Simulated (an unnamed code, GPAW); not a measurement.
# Cutoff, mesh and smearing for a 6-layer slab of Ta(110)

Aim: the settings at which the work function of a 6-layer slab of Ta(110) stops moving.

Program: GPAW 26.7.0 and the unnamed code. Level of theory: unnamed-code plane waves; slab in vacuum with a dipole correction, relaxation, in the first sound run; inputs show where later runs differ. Results are calculated unless marked as measured.

### Step 1. Starting point

The cell holds 6 atoms: 6 Ta. Cell: a = 2.867 Å, b = 2.867 Å, c = 27.703 Å, α = 90.0°, β = 90.0°, γ = 70.5°. Vacuum lies along c.

### Step 2. Relaxing the atoms

The atoms are relaxed first, since the surface dipole, and with it the work function, follows the positions of the outer layers. The lowest 3 atoms are held at bulk positions and keep their forces.

input.yaml

```yaml
crystal:
  lattice:
    - [2.3405234457, -1.655, 0.0]
    - [2.3405234457, 1.655, 0.0]
    - [0.0, 0.0, 27.7026172286]
  atoms:
    - { symbol: Ta, position: [0.0, 0.0, 0.2887813788] }
    - { symbol: Ta, position: [0.5, 0.5, 0.3732688273] }
    - { symbol: Ta, position: [0.0, 0.0, 0.4577562758] }
    - { symbol: Ta, position: [0.5, 0.5, 0.5422437242] }
    - { symbol: Ta, position: [0.0, 0.0, 0.6267311727] }
    - { symbol: Ta, position: [0.5, 0.5, 0.7112186212] }
kpoints:
  mp_grid: { grid: [12, 12, 1] }
hamiltonian:
  xc: pbe
scf:
  occupations: { method: fermi_dirac, width: 0.1 }
efield:
  axis: 3
  dipole_correction: true
  ramp_width: 0.05
relax:
  f_tol: 0.02
  max_steps: 60
  constraints: [{ sites: [0, 1, 2] }]
output:
  write_potential: true
  write_density: true
  volumetric_format: npy
```

Command:

```bash
$ dft run input.yaml --threads 4 --pin off --max-ram 8192MiB --backend cpu --events-out ev --progress --plain --runs-dir out
```

Numbers of over 12 decimals in the logs are rounded to 6 here.

Log:

```text
Engine: dft, x86_64-unknown-linux-gnu
Pseudopotentials: kind: paw
Pseudopotential: Ta, paw, valence charge 13, recommended cutoff 420 eV (normal), Ta.paw
Functional definition: PBE
  parameter kappa = 0.804
  parameter beta = 0.066725
  exchange = pbe_x(kappa = kappa, mu = beta*pi^2/3)
  correlation = pbe_c(beta = beta)
Crystal: 6 atoms, lattice volume = 214.616 Å³
Basis set: ecut = 420 eV, 4199 PW (Γ), exchange–correlation on 40×40×384 points (8 copies of the dense FFT grid, shifted against one another)
Bands: 47, of which v1, the nominal top of the filled ones, is band 39 counted from 1 (38 counted from 0)
Symmetry: 4 space group operations
k-points: 43 of 144
Non-local potential: Ta, projectors of the file, l = 0: 3, l = 1: 2, l = 2: 2, l = 3: 1
PAW form: soft (Blöchl's): semilocal exchange-correlation on the pseudo side does not see the compensation charge
PAW one-centre angular grid: Ta, 590 points (default); XC on 64 Gauss nodes
Initial density: superposition of atomic densities (neutral atoms: chi_scale 0, normalization atom), corrected by the library's trained network
Initial wavefunctions: pseudopotential atomic-orbital guess
Functional: x = pbe(κ = 0.804, μ = 0.219515), c = pbe(β = 0.066725)
SCF iter   1: F=—  HF=-59591.451042 eV  |F-HF|=—  |Δ(HF+E_count)|=         —  Δρ=1.04e-2  dr2=1.05e1  ethr=1.77e-3  p=0.000 e·Å  D=1.97e-13 V/Å  ΔV_dip=-0.00 eV  dr2_dipole=1.34e-6  V_vac-E_F(+/−)=5.12/5.12 eV  ⟨swp⟩=8.1  Hψ=9319  notcnv=0
efield: sawtooth ramp at fractional position 0.9750 (placed from the atoms, in the widest stretch of the axis that holds none; the zero of the levels goes with the place), width 0.0500; the density the first Hamiltonian is built on has a dipole p = 0.000 e·Å; the dipole correction subtracts the counter field D = 1.97e-13 V/Å, which shifts the + side's vacuum level by -0.00 eV against the − side's; the planar-averaged density in the ramp window peaks in size at 2.8e-5 e/Å³
preconditioner: auto → LDOS  [metal: Δε(μ)=0.004 eV  Ē_g=3.866 eV  σ=0.100 eV  W_gap=0.01  n_scr=20 (ndim 8)  ℏωp=13.9 eV  f_vac=0.431  D(μ)=7.58/eV (n_scr^D=58)  β→1.0]
SCF iter   2: F=—  HF=-59591.294466 eV  |F-HF|=—  |Δ(HF+E_count)|=   1.57e-1  Δρ=1.76e-3  dr2=1.19e-2  ethr=1.77e-3  p=0.000 e·Å  D=5.50e-5 V/Å  ΔV_dip=-0.00 eV  dr2_dipole=2.56e-7  V_vac-E_F(+/−)=4.79/4.79 eV  ⟨swp⟩=3.2  Hψ=2591  notcnv=0
SCF iter   3: F=—  HF=-59591.296460 eV  |F-HF|=—  |Δ(HF+E_count)|=   1.99e-3  Δρ=5.44e-4  dr2=3.24e-3  ethr=1.53e-5  p=-0.000 e·Å  D=-8.24e-7 V/Å  ΔV_dip=0.00 eV  dr2_dipole=1.94e-7  V_vac-E_F(+/−)=4.79/4.79 eV  ⟨swp⟩=2.7  Hψ=3704  notcnv=0  defer=1
SCF iter   4: F=—  HF=-59591.296324 eV  |F-HF|=—  |Δ(HF+E_count)|=   1.36e-4  Δρ=1.44e-4  dr2=7.39e-5  ethr=4.15e-6  p=0.000 e·Å  D=4.78e-6 V/Å  ΔV_dip=-0.00 eV  dr2_dipole=2.56e-10  V_vac-E_F(+/−)=4.78/4.78 eV  ⟨swp⟩=2.4  Hψ=3249  notcnv=0  defer=1
iter 5 did not close the SCF: its close was put off for the readings that it lacked (scf_convergence_deferred on its scf_iter line)
SCF iter   5: F=-59591.296332 eV  HF=-59591.296333 eV  |F-HF|=1.15e-6  |Δ(HF+E_count)|=   9.09e-6  Δρ=5.24e-5  dr2=8.24e-6  ethr=9.48e-8  p=0.000 e·Å  D=1.97e-6 V/Å  ΔV_dip=-0.00 eV  dr2_dipole=1.65e-10  V_vac-E_F(+/−)=4.78/4.78 eV  ⟨swp⟩=3.0  Hψ=3875  notcnv=0  defer=1
SCF iter   6: F=-59591.296336 eV  HF=-59591.296336 eV  |F-HF|=4.87e-7  |Δ(HF+E_count)|=   2.73e-6  Δρ=1.90e-5  dr2=6.63e-7  ethr=1.06e-8  p=0.000 e·Å  D=1.16e-6 V/Å  ΔV_dip=-0.00 eV  dr2_dipole=5.04e-15  V_vac-E_F(+/−)=4.78/4.78 eV  ⟨swp⟩=11.6  Hψ=19723  notcnv=0
SCF 1 converged in 6 iterations: F = -59591.296336 eV  dr2 = 6.63e-7
  greatest PAW one-centre occupation: 0.999 electrons in one spin orbital (limit 2), on the Ta atom at site 2 (counted from 0), in its partial waves of l = 0
relax step   1: F+E_penalty+E_count = -59591.29633624 eV  Δ(F+E_penalty+E_count) = +0.000e0 eV  max|allowed force component| = 4.040e-1 eV/Å  Δτ_max = 0.0000 Å  (6 SCF iters, dr2 threshold 1.00e-5 eV, accepted)
Initial density: handed on by an earlier stage of this run
Initial wavefunctions: those handed on with the density
iter 1 solved again at ethr=2.89e-3 eV; its pass at ethr=3.10e-3 eV (dr2=2.25e0 eV) is discarded
SCF iter   1: F=—  HF=-59591.367189 eV  |F-HF|=—  |Δ(HF+E_count)|=         —  Δρ=1.00e-2  dr2=2.98e0  ethr=2.89e-3  p=-0.000 e·Å  D=-2.96e-6 V/Å  ΔV_dip=0.00 eV  dr2_dipole=5.39e-1  V_vac-E_F(+/−)=4.78/4.78 eV  ⟨swp⟩=1.0  Hψ=7069  notcnv=0  defer=2
efield: sawtooth ramp at fractional position 0.9750 (handed on by an earlier solve), width 0.0500; the density the first Hamiltonian is built on has a dipole p = -0.000 e·Å; the dipole correction subtracts the counter field D = -2.96e-6 V/Å, which shifts the + side's vacuum level by +0.00 eV against the − side's; the planar-averaged density in the ramp window peaks in size at 1.1e-5 e/Å³
preconditioner: auto → LDOS  [metal: Δε(μ)=0.013 eV  Ē_g=3.888 eV  σ=0.100 eV  W_gap=0.03  n_scr=20 (ndim 8)  ℏωp=13.9 eV  f_vac=0.438  D(μ)=8.30/eV (n_scr^D=66)  β→1.0]
SCF iter   2: F=—  HF=-59591.285131 eV  |F-HF|=—  |Δ(HF+E_count)|=   8.21e-2  Δρ=5.82e-3  dr2=4.40e-1  ethr=2.89e-3  p=0.011 e·Å  D=9.67e-3 V/Å  ΔV_dip=-0.27 eV  dr2_dipole=8.11e-2  V_vac-E_F(+/−)=4.50/4.77 eV  ⟨swp⟩=3.5  Hψ=3423  notcnv=0  defer=2
SCF iter   3: F=—  HF=-59591.253097 eV  |F-HF|=—  |Δ(HF+E_count)|=   3.20e-2  Δρ=2.04e-3  dr2=5.26e-2  ethr=5.65e-4  p=0.005 e·Å  D=4.54e-3 V/Å  ΔV_dip=-0.13 eV  dr2_dipole=6.44e-4  V_vac-E_F(+/−)=4.65/4.78 eV  ⟨swp⟩=2.8  Hψ=3949  notcnv=0  defer=2
SCF iter   4: F=—  HF=-59591.247146 eV  |F-HF|=—  |Δ(HF+E_count)|=   5.95e-3  Δρ=5.02e-4  dr2=2.13e-3  ethr=6.74e-5  p=0.007 e·Å  D=5.53e-3 V/Å  ΔV_dip=-0.15 eV  dr2_dipole=1.25e-4  V_vac-E_F(+/−)=4.62/4.78 eV  ⟨swp⟩=2.2  Hψ=2889  notcnv=0  defer=2
SCF iter   5: F=—  HF=-59591.247225 eV  |F-HF|=—  |Δ(HF+E_count)|=   7.95e-5  Δρ=1.50e-4  dr2=1.31e-4  ethr=2.73e-6  p=0.006 e·Å  D=5.44e-3 V/Å  ΔV_dip=-0.15 eV  dr2_dipole=5.68e-5  V_vac-E_F(+/−)=4.63/4.78 eV  ⟨swp⟩=2.0  Hψ=2728  notcnv=0  defer=2
SCF iter   6: F=—  HF=-59591.247249 eV  |F-HF|=—  |Δ(HF+E_count)|=   2.34e-5  Δρ=5.35e-5  dr2=4.89e-5  ethr=1.68e-7  p=0.006 e·Å  D=5.31e-3 V/Å  ΔV_dip=-0.15 eV  dr2_dipole=2.55e-5  V_vac-E_F(+/−)=4.63/4.78 eV  ⟨swp⟩=2.0  Hψ=2719  notcnv=0  defer=2
SCF iter   7: F=-59591.247251 eV  HF=-59591.247254 eV  |F-HF|=2.46e-6  |Δ(HF+E_count)|=   4.76e-6  Δρ=1.85e-5  dr2=3.16e-6  ethr=1.31e-8  p=0.006 e·Å  D=5.19e-3 V/Å  ΔV_dip=-0.14 eV  dr2_dipole=2.72e-7  V_vac-E_F(+/−)=4.63/4.78 eV  ⟨swp⟩=12.7  Hψ=19602  notcnv=0
[...]
SCF iter   3: F=—  HF=-59591.319119 eV  |F-HF|=—  |Δ(HF+E_count)|=   4.49e-3  Δρ=1.53e-3  dr2=2.52e-2  ethr=7.35e-5  p=0.003 e·Å  D=2.67e-3 V/Å  ΔV_dip=-0.07 eV  dr2_dipole=5.72e-5  V_vac-E_F(+/−)=4.70/4.78 eV  ⟨swp⟩=2.9  Hψ=3972  notcnv=0  defer=2
SCF iter   4: F=—  HF=-59591.316016 eV  |F-HF|=—  |Δ(HF+E_count)|=   3.10e-3  Δρ=5.95e-4  dr2=4.26e-3  ethr=3.23e-5  p=0.002 e·Å  D=2.09e-3 V/Å  ΔV_dip=-0.06 eV  dr2_dipole=1.07e-4  V_vac-E_F(+/−)=4.72/4.78 eV  ⟨swp⟩=2.2  Hψ=2703  notcnv=0  defer=2
SCF iter   5: F=—  HF=-59591.315565 eV  |F-HF|=—  |Δ(HF+E_count)|=   4.51e-4  Δρ=1.66e-4  dr2=2.75e-4  ethr=5.46e-6  p=0.002 e·Å  D=1.77e-3 V/Å  ΔV_dip=-0.05 eV  dr2_dipole=1.13e-5  V_vac-E_F(+/−)=4.73/4.78 eV  ⟨swp⟩=2.1  Hψ=2787  notcnv=0  defer=2
SCF iter   6: F=—  HF=-59591.315536 eV  |F-HF|=—  |Δ(HF+E_count)|=   2.94e-5  Δρ=3.72e-5  dr2=1.25e-5  ethr=3.52e-7  p=0.002 e·Å  D=1.76e-3 V/Å  ΔV_dip=-0.05 eV  dr2_dipole=3.89e-8  V_vac-E_F(+/−)=4.73/4.78 eV  ⟨swp⟩=2.3  Hψ=3301  notcnv=0  defer=2
SCF iter   7: F=—  HF=-59591.315496 eV  |F-HF|=—  |Δ(HF+E_count)|=   4.04e-5  Δρ=1.13e-5  dr2=4.17e-7  ethr=1.60e-8  p=0.002 e·Å  D=1.78e-3 V/Å  ΔV_dip=-0.05 eV  dr2_dipole=2.85e-8  V_vac-E_F(+/−)=4.73/4.78 eV  ⟨swp⟩=2.3  Hψ=3423  notcnv=0  defer=2
SCF iter   8: F=—  HF=-59591.315496 eV  |F-HF|=—  |Δ(HF+E_count)|=   1.81e-7  Δρ=3.93e-6  dr2=1.87e-7  ethr=1.28e-10  p=0.002 e·Å  D=1.83e-3 V/Å  ΔV_dip=-0.05 eV  dr2_dipole=3.50e-8  V_vac-E_F(+/−)=4.73/4.78 eV  ⟨swp⟩=12.5  Hψ=17312  notcnv=0
SCF iter   9: F=-59591.315496 eV  HF=-59591.315496 eV  |F-HF|=1.65e-8  |Δ(HF+E_count)|=   1.82e-8  Δρ=1.29e-6  dr2=2.07e-8  ethr=1.28e-10  p=0.002 e·Å  D=1.84e-3 V/Å  ΔV_dip=-0.05 eV  dr2_dipole=3.27e-9  V_vac-E_F(+/−)=4.73/4.78 eV  ⟨swp⟩=10.9  Hψ=15069  notcnv=0
SCF 3 converged in 9 iterations: F = -59591.315496 eV  dr2 = 2.07e-8
relax step   3: F+E_penalty+E_count = -59591.31549585 eV  Δ(F+E_penalty+E_count) = -1.916e-2 eV  max|allowed force component| = 3.725e-2 eV/Å  Δτ_max = 0.0594 Å  (9 SCF iters, accepted)
SCF iter   1: F=—  HF=-59591.315682 eV  |F-HF|=—  |Δ(HF+E_count)|=         —  Δρ=2.32e-4  dr2=1.23e-3  ethr=2.27e-5  p=0.002 e·Å  D=1.84e-3 V/Å  ΔV_dip=-0.05 eV  dr2_dipole=1.67e-4  V_vac-E_F(+/−)=4.73/4.78 eV  ⟨swp⟩=1.2  Hψ=2718  notcnv=0  defer=2
efield: sawtooth ramp at fractional position 0.9750 (handed on by an earlier solve), width 0.0500; the density the first Hamiltonian is built on has a dipole p = 0.002 e·Å; the dipole correction subtracts the counter field D = 1.84e-3 V/Å, which shifts the + side's vacuum level by -0.05 eV against the − side's; the planar-averaged density in the ramp window peaks in size at 5.3e-6 e/Å³
preconditioner: auto → LDOS  [metal: Δε(μ)=0.025 eV  Ē_g=3.835 eV  σ=0.100 eV  W_gap=0.06  n_scr=20 (ndim 8)  ℏωp=13.9 eV  f_vac=0.432  D(μ)=8.28/eV (n_scr^D=66)  β→1.0]
SCF iter   2: F=—  HF=-59591.315633 eV  |F-HF|=—  |Δ(HF+E_count)|=   4.82e-5  Δρ=1.52e-4  dr2=1.80e-4  ethr=1.57e-6  p=0.002 e·Å  D=1.67e-3 V/Å  ΔV_dip=-0.05 eV  dr2_dipole=7.49e-6  V_vac-E_F(+/−)=4.73/4.78 eV  ⟨swp⟩=2.0  Hψ=3029  notcnv=0  defer=2
SCF iter   3: F=—  HF=-59591.315620 eV  |F-HF|=—  |Δ(HF+E_count)|=   1.35e-5  Δρ=4.65e-5  dr2=2.28e-5  ethr=2.31e-7  p=0.002 e·Å  D=1.75e-3 V/Å  ΔV_dip=-0.05 eV  dr2_dipole=2.92e-7  V_vac-E_F(+/−)=4.73/4.78 eV  ⟨swp⟩=2.1  Hψ=3510  notcnv=0  defer=2
SCF iter   4: F=—  HF=-59591.315579 eV  |F-HF|=—  |Δ(HF+E_count)|=   4.07e-5  Δρ=1.15e-5  dr2=8.31e-7  ethr=2.92e-8  p=0.002 e·Å  D=1.71e-3 V/Å  ΔV_dip=-0.05 eV  dr2_dipole=1.20e-7  V_vac-E_F(+/−)=4.73/4.78 eV  ⟨swp⟩=2.2  Hψ=3032  notcnv=0  defer=2
SCF iter   5: F=-59591.315579 eV  HF=-59591.315579 eV  |F-HF|=4.56e-8  |Δ(HF+E_count)|=   1.87e-7  Δρ=3.18e-6  dr2=6.70e-8  ethr=1.28e-10  p=0.002 e·Å  D=1.70e-3 V/Å  ΔV_dip=-0.05 eV  dr2_dipole=1.32e-8  V_vac-E_F(+/−)=4.73/4.78 eV  ⟨swp⟩=12.2  Hψ=17243  notcnv=0
SCF 4 converged in 5 iterations: F = -59591.315579 eV  dr2 = 6.70e-8
  greatest PAW one-centre occupation: 0.999 electrons in one spin orbital (limit 2), on the Ta atom at site 5 (counted from 0), in its partial waves of l = 0
relax step   4: F+E_penalty+E_count = -59591.31557943 eV  Δ(F+E_penalty+E_count) = -8.358e-5 eV  max|allowed force component| = 4.368e-3 eV/Å  Δτ_max = 0.0032 Å  (5 SCF iters, accepted)
NSCF: frozen V_eff on 43 k-points
the band table was solved once a step of the walk had ended and its energy, with any forces and stress, was formed, with the checks that follow a solve (11483 applications of the Hamiltonian). They found nothing against the state; the energy, forces and stress were not computed again (output.eigenvalues in the input reference)
WARN: The output density's exchange-correlation potential varies sharply where the density is thin. Do not read a vacuum level from v_tot or v_xc, or from such a field of the output density. On a cell that repeats whose density bears no net charge and no dipole along the vacuum's axis use v_es (v_loc + v_h of the components); under efield.dipole_correction with no amplitude use v_es + v_field, which holds any externa [...]
SCF converged after 5 iterations
Free energy (F): -59591.315579 eV
Harris-Foulkes:  -59591.315579 eV  (|F-HF|=4.56e-8)
Internal energy: -59591.042007 eV  (E = F + TS)
E sigma→0 (E₀):  -59591.178793 eV
Entropy (-TS):   -0.273573 eV (-45.595 meV/atom)
Fermi energy:    7.207280 eV
Dipole field:    D = 0.001546 V/Å  (p = 0.001834 e·Å, saw-weighted, corrected)
Work function:   Φ+ = 4.7322 eV   Φ− = 4.7750 eV
Levels:          The Fermi level and band energies are counted from a zero that moves with the ramp; work functions are not
--- Per-component energies (eV) ---
  E_band       = -1519.408486
  E_kinetic    = 2189.361041
  E_local      = -84823.934812  (includes V_loc(G=0)·N_el)
  E_nonlocal   = 89.232231
  E_hartree    = 41460.921702
  E_xc         = -1306.872673
  E_vxc        = -1219.100433  (∫ρ·V_xc dr)
  E_paw        = -50379.149069  (= ΣΔE_a)
  E_vpaw       = -676.824353  (= ΣTr[D̂ρ^β])
  E_aug_tail   = 0.000822  (compensation charges beyond the density's cutoff)
  E_efield     = 0.000001  (sawtooth field / dipole correction)
  E_vefield    = 0.000204  (∫n·V_field dr)
  E_ewald      = 33179.398749
  E_smearing   = -0.273573  (= −TS)
  E_closure    = 0.000000  (closes the sum)
  Σ components = -59591.315579   (vs F -59591.315579, Δ=0.00e0)
--- Forces (eV/Å), atoms counted from 1 ---
  atom   1  Ta     0.00000000     0.00000000     0.40128352
  atom   2  Ta     0.00000000     0.00000000    -0.38784227
  atom   3  Ta     0.00000000     0.00000000    -0.01434313
  atom   4  Ta     0.00000000     0.00000000    -0.00181816
  atom   5  Ta     0.00000000     0.00000000     0.00436772
  atom   6  Ta     0.00000000     0.00000000    -0.00163288
  max |Σ_I F_I| component: 1.48e-5 eV/Å
--- Band table (eV; the first three rows and the last of 43) ---
  k-point 0: bands = [... 35 lower, 6.8634, 7.2899, 7.3485, 7.5422, 7.7542, 7.8133, 7.9481, 8.1093, ... 4 higher]
  k-point 1: bands = [... 35 lower, 6.8483, 7.0913, 7.3105, 7.4639, 7.6342, 7.6949, 7.9460, 8.1449, ... 4 higher]
  k-point 2: bands = [... 35 lower, 6.7343, 6.8153, 7.0185, 7.1512, 7.3382, 7.3790, 7.4990, 8.4034, ... 4 higher]
  k-point 42: bands = [... 35 lower, 6.4646, 7.4338, 7.6380, 8.9308, 9.0822, 9.2074, 9.3122, 9.4546, ... 4 higher]
--- Relaxed structure (4 steps of the walk, 3 accepted, 0 SCFs on fresh bases) ---
  F+E_penalty+E_count = -59591.31557943 eV   max|allowed force component| = 4.368e-3 eV/Å
  atoms:
    - { symbol: Ta, position: [0.0, 0.0, 0.2887813788] }
    - { symbol: Ta, position: [0.5, 0.5, 0.3732688273] }
    - { symbol: Ta, position: [0.0, 0.0, 0.4577562758] }
    - { symbol: Ta, position: [0.5, 0.5, 0.542912] }
    - { symbol: Ta, position: [0.0, 0.0, 0.627760] }
    - { symbol: Ta, position: [0.5, 0.5, 0.709160] }
```

It took 26 s on 4 threads of AMD EPYC 7R13 (Zen 3), shared host; peak memory 0.75 GiB.

Relaxation path:

| step | energy less that of the first step (eV) | largest force component (eV/Å) |
| --- | --- | --- |
| 1 | 0.0000 | 0.4040 |
| 2 | 0.0491 | 0.9950 |
| 3 | -0.0192 | 0.0373 |
| 4 | -0.0192 | 0.0044 |

Relaxation step 2 was tried and not accepted.

The run keeps the 4 symmetry operations that it works with, so distortions that break them were not tested.

The atoms that moved most (Å):

| atom | dx | dy | dz | length |
| --- | --- | --- | --- | --- |
| Ta6 | 0.000 | 0.000 | -0.057 | 0.057 |
| Ta5 | 0.000 | 0.000 | 0.029 | 0.029 |
| Ta4 | 0.000 | 0.000 | 0.019 | 0.019 |

Final coordinates:

```xyz
6
Lattice="2.3405 -1.6550 0.0000 2.3405 1.6550 0.0000 0.0000 0.0000 27.7026" Properties=species:S:1:pos:R:3
Ta    0.0000    0.0000    8.0000
Ta    2.3405    0.0000   10.3405
Ta    0.0000    0.0000   12.6810
Ta    2.3405    0.0000   15.0401
Ta    0.0000    0.0000   17.3906
Ta    2.3405    0.0000   19.6456
```

This step gave:

```yaml
free_energy: -59591.3156 eV
smearing_term_ts: 0.2736 eV
symmetry_operations: 4
upper_work_function: 4.732 eV
lower_work_function: 4.775 eV
dipole_along_the_normal: 0.001834 e·Å
dipole_field: 0.001546 V/Å
vacuum_level_above: 11.94 eV
vacuum_level_below: 11.98 eV
```

The electrostatic potential energy of an electron (with the applied field's), less the Fermi level, planar mean oscillates, so the rows of the table below give means over windows of 2.31 Å about each position, cut where the curve ends. Its maxima inside the range that stand out by 2 % of the span (Å: eV): 9.2: -1.41, 11.5: -1.34, 13.9: -1.17, 16.2: -1.34, 18.5: -2.15. Its minima: 7.9: -19.6, 10.4: -19.4, 12.7: -19.4, 15.0: -19.4, 17.5: -19.3, 19.6: -19.7.

Electrostatic potential energy of an electron (with the applied field's), less the Fermi level, planar mean against z; means over each step:

| z (Å) | electrostatic potential energy of an electron (with the applied field's), less the Fermi level, planar mean (eV) |
| --- | --- |
| 1.16 | 4.77 |
| 3.46 | 4.77 |
| 5.77 | 3.68 |
| 8.08 | -10.3 |
| 10.39 | -10.1 |
| 12.70 | -10.1 |
| 15.01 | -10.1 |
| 17.32 | -10.2 |
| 19.63 | -10.3 |
| 21.94 | 3.81 |
| 24.25 | 4.73 |
| 26.56 | 4.73 |

The valence density, planar mean oscillates, so the rows of the table below give means over windows of 2.31 Å about each position, cut where the curve ends. Its maxima inside the range that stand out by 2 % of the span (Å: e/Å³): 7.9: 1.23, 10.4: 1.22, 12.7: 1.23, 15.0: 1.23, 17.5: 1.22, 19.6: 1.23. Its minima: 9.2: 0.277, 11.5: 0.272, 13.9: 0.266, 16.2: 0.270, 18.5: 0.303.

The valence density, planar mean by z; means over each step:

| z (Å) | valence density, planar mean (e/Å³) |
| --- | --- |
| 1.16 | 0 |
| 3.46 | 1.6e-4 |
| 5.77 | 0.0288 |
| 8.08 | 0.706 |
| 10.39 | 0.723 |
| 12.70 | 0.722 |
| 15.01 | 0.721 |
| 17.32 | 0.727 |
| 19.63 | 0.707 |
| 21.94 | 0.0245 |
| 24.25 | 1.3e-4 |
| 26.56 | 0 |

The relaxation lowered the energy of the cell by 0.0192 eV.

[end of part 1 of 3]

[Logs are printed without paths, hosts, clocks, repeated set-up lines and the standing remarks that a program may print on its own settings, such as how far it seeks lower states.]

[Hosts, paths, dates, database ids (printed as entryN), source tags and the programs' standing remarks are cut or masked in the printed files.]
